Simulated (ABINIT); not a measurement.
# CsH3Pb (Pm-3m): from the cell to the phonon bands, part 4 of 4

How does CsH3Pb (Pm-3m) vibrate, and is this structure a minimum?

ABINIT 10.8.3; DFT PBE, scalar-relativistic, plane waves, PseudoDojo norm-conserving pseudopotentials.

So far. Step 9 (Zone-centre analysis): The rule moves no optical mode by more than 0.1 cm⁻¹. Step 11 (Interpolated phonon bands): The path dips to 1200i cm⁻¹. The relaxed cell has a = 4.762 Å (conventional setting).

The structure was built from a prototype and need not be the compound's stable phase.

In doubt: a PseudoDojo file used here is known to give poor structures and forces, so the values of those runs are not to be relied on.

**12. Sums over the zone**

Sums over the zone need many more wavevectors than were solved, so the interpolation is sampled on a dense mesh.

Contents of anaddb.abi:

```
ddb_filepath "all_DDB"
output_file "anaddb.abo"
outdata_prefix "anaddb"
ifcflag 1
ngqpt 2 2 2
nqshft 1
q1shft 0.0 0.0 0.0
asr 1
chneut 1
dipdip 1
dipquad 0
quadquad 0
prtdos 2
ng2qpt 9 9 9
dosdeltae 4.5563e-06
ntemper 11
temperinc 100.0
tempermin 0.0
```

Launch:

```bash
OMP_NUM_THREADS=1 anaddb anaddb.abi > anaddb.log
```

anaddb.abo, the main output file:

```text
-outvars_anaddb: echo values of input variables ----------------------

 Flags :
     ifcflag         1
 Miscellaneous information :
         asr         1
 Interatomic Force Constants Inputs :
      dipdip         1
     dipquad         0
    quadquad         0
      ifcana         0
      ifcout         0
 Description of grid 1 :
        brav         1
       ngqpt         2         2         2
      nqshft         1
      q1shft
                     0.00000000E+00  0.00000000E+00  0.00000000E+00
 Phonon DOS information :
   dosdeltae  4.55630000E-06
    dossmear  4.55633525E-06
 Description of grid 2 (Fourier interp. or BZ sampling):
      ng2qpt         9         9         9
      ngrids         4
      q2shft         0.00000000E+00  0.00000000E+00  0.00000000E+00

================================================================================

 read the DDB information and perform some checks

  ==== Info on the Cryst% object ====
 Real(R)+Recip(G) space primitive vectors, cartesian coordinates (Bohr,Bohr^-1):
 R(1)=  8.9987494  0.0000000  0.0000000  G(1)=  0.1111266  0.0000000  0.0000000
 R(2)=  0.0000000  8.9987494  0.0000000  G(2)=  0.0000000  0.1111266  0.0000000
 R(3)=  0.0000000  0.0000000  8.9987494  G(3)=  0.0000000  0.0000000  0.1111266
 Unit cell volume ucvol=  7.2869614E+02 bohr^3
 Angles (23,13,12)=  9.00000000E+01  9.00000000E+01  9.00000000E+01 degrees
 Time-reversal symmetry is present
 Reduced atomic positions [iatom, xred, symbol]:
    1)    0.0000000  0.0000000  0.0000000  Cs
    2)    0.5000000  0.5000000  0.5000000  Pb
    3)    0.5000000  0.5000000  0.0000000   H
    4)    0.5000000  0.0000000  0.5000000   H
    5)    0.0000000  0.5000000  0.5000000   H

 DDB file with 4 blocks has been read.

================================================================================

 Dielectric Tensor and Effective Charges

 anaddb : Zero the imaginary part of the Dynamical Matrix at Gamma,
   and impose the ASR on the effective charges

 The violation of the charge neutrality conditions
 by the effective charges is as follows :
    atom        electric field
 displacement     direction
       1               1       -4.661837        0.000000
       1               2        0.000000        0.000000
       1               3        0.000000        0.000000
       2               1        0.000000        0.000000
       2               2       -4.661837        0.000000
       2               3        0.000000        0.000000
       3               1        0.000000        0.000000
       3               2        0.000000        0.000000
       3               3       -4.661837        0.000000

 Effective charge tensors after
 imposition of the charge neutrality (if requested by user),
 and eventual restriction to some part :
   atom    displacement
         1         1    4.420510E+00    0.000000E+00    0.000000E+00
         1         2    0.000000E+00    4.420510E+00    0.000000E+00
         1         3    0.000000E+00    0.000000E+00    4.420510E+00
         2         1    9.075745E+00    0.000000E+00    0.000000E+00
         2         2    0.000000E+00    9.075745E+00    0.000000E+00
         2         3    0.000000E+00    0.000000E+00    9.075745E+00
         3         1    4.664776E+00    0.000000E+00    0.000000E+00
         3         2    0.000000E+00    4.664776E+00    0.000000E+00
         3         3    0.000000E+00    0.000000E+00   -2.282581E+01
         4         1    4.664776E+00    0.000000E+00    0.000000E+00
         4         2    0.000000E+00   -2.282581E+01    0.000000E+00
         4         3    0.000000E+00    0.000000E+00    4.664776E+00
         5         1   -2.282581E+01    0.000000E+00    0.000000E+00
         5         2    0.000000E+00    4.664776E+00    0.000000E+00
         5         3    0.000000E+00    0.000000E+00    4.664776E+00
 Now, the imaginary part of the dynamical matrix is zeroed

================================================================================

 Calculation of the interatomic forces

       Homogeneous q point set in the B.Z.
 Grid q points  :        8
  1)   0.00000000E+00  0.00000000E+00  0.00000000E+00
  2)   5.00000000E-01  0.00000000E+00  0.00000000E+00
  3)   0.00000000E+00  5.00000000E-01  0.00000000E+00
  4)   5.00000000E-01  5.00000000E-01  0.00000000E+00
  5)   0.00000000E+00  0.00000000E+00  5.00000000E-01
  6)   5.00000000E-01  0.00000000E+00  5.00000000E-01
  7)   0.00000000E+00  5.00000000E-01  5.00000000E-01
  8)   5.00000000E-01  5.00000000E-01  5.00000000E-01

 The interatomic forces have been obtained

================================================================================

 Calculation of phonon density of states

 Average speed of sound partial sums:     0.9835048959E-03 (at units)
-                                   =           2.1516 [km/s]

 Debye frequency from partial sums:     0.4260017249E-03 (Ha)
-                                 =     0.2802956699E+01 (THz)
-Debye temperature from partial sums:     0.1345207052E+03 (K)

 Average speed of sound:     0.2657160199E-04 (at units)
-                      =           0.0581 [km/s]

 Debye frequency from DOS:     0.1150939698E-04 (Ha)
-                        =     0.7572819426E-01 (THz)
-Debye temperature from DOS:     0.3634380118E+01 (K)

-
```

Wall time 46 s (1 thread of Intel Xeon at 2.50GHz (Skylake/Cascade Lake), shared host).

This step gave:

| Quantity | Value |
| --- | --- |
| share of modes beyond 3i cm⁻¹ on the dense interpolated mesh | 0.1295 |

The phonon density of states has structure finer than the step of the table below, so its rows give means over 50 cm⁻¹, whole bins alone (the curve runs from -1230 to 996 cm⁻¹). Peaks (cm⁻¹: height): 44.1: 0.119, 268.1: 0.0431.

Tetrahedra. The phonon density of states by wavenumber; means over each step:

```tsv
wavenumber (cm⁻¹)	phonon density of states (1/cm⁻¹/cell)
-1200	3.4e-4
-1150	0.00330
-1100	0.00498
-1050	0.00446
-1000	0.00238
-950	0.00152
-900	0.00147
-850	0.00142
-800	0.00137
-750	0.00134
-700	0.00136
-650	0.00145
-600	0.00108
-550	8.1e-4
-500	7.7e-4
-450	7.6e-4
-400	7.4e-4
-350	7.3e-4
-300	7.1e-4
-250	7.0e-4
-200	6.8e-4
-150	6.9e-4
-100	0.00104
-50	0.00248
0	0.0131
50	0.0875
100	0.0114
150	0.00303
200	0.00410
250	0.0217
300	0.0284
350	0.0191
400	0.0182
450	0.0117
500	0.00928
550	0.00761
600	0.00422
650	0.00251
700	0.00215
750	0.00249
800	0.00253
850	0.00275
900	0.00421
950	0.00648
```

**13. Outcome**

- space group after relaxation: Pm-3m
- volume per atom: 21.6 Å³
- highest optical zone-centre mode (no LO-TO term): 336.8 cm⁻¹
- lowest optical zone-centre mode: -1200 cm⁻¹
- highest mode moved by the LO-TO term (probably not converged in the k mesh): 516.0 cm⁻¹
- mean high-frequency dielectric constant (probably not converged in the k mesh): 160.9
- largest Born charge in size (third of the trace) (probably not converged in the k mesh): 8.14 e
- q mesh: 2×2×2
- lowest mode on the q mesh (acoustic ones at the zone centre apart): -1200 cm⁻¹
- imaginary modes on the q mesh: yes

What this shows: CsH3Pb (Pm-3m) is unstable: a mode solved on the 2×2×2 mesh is imaginary, 1200i cm⁻¹; its spectrum reaches 975 cm⁻¹. At the PBE level the optical modes of CsH3Pb (Pm-3m) at the zone centre (no LO-TO term) run from 1200i to 337 cm⁻¹, so the structure is a saddle point, with 3 modes beyond 10i cm⁻¹ there. Along the directions run, the highest mode that the macroscopic field moves lies at 516 cm⁻¹. The Born charges miss their sum rule by 4.7 e, a sign that the k mesh or the cutoff is short for the field response. ε∞, the Born charges and what follows from them are probably not converged in the k mesh. The most unstable solved mode lies at the zone centre, but modes at other wavevectors are imaginary too, so the distortion may enlarge the cell. These are harmonic frequencies at zero temperature: anharmonic shifts and linewidths and thermal expansion are left out. Spin-orbit coupling is left out, which can matter for the heavy elements here. The structure is a hypothetical one, built on a prototype.

[Host names and launcher messages were left out of these logs when they were recorded.]

[Logs are printed without paths, hosts, clocks, repeated set-up lines and the standing remarks that a program may print on its own settings, such as how far it seeks lower states.]

[Hosts, paths, dates, database ids (printed as entryN), source tags and the programs' standing remarks are cut or masked in the printed files.]
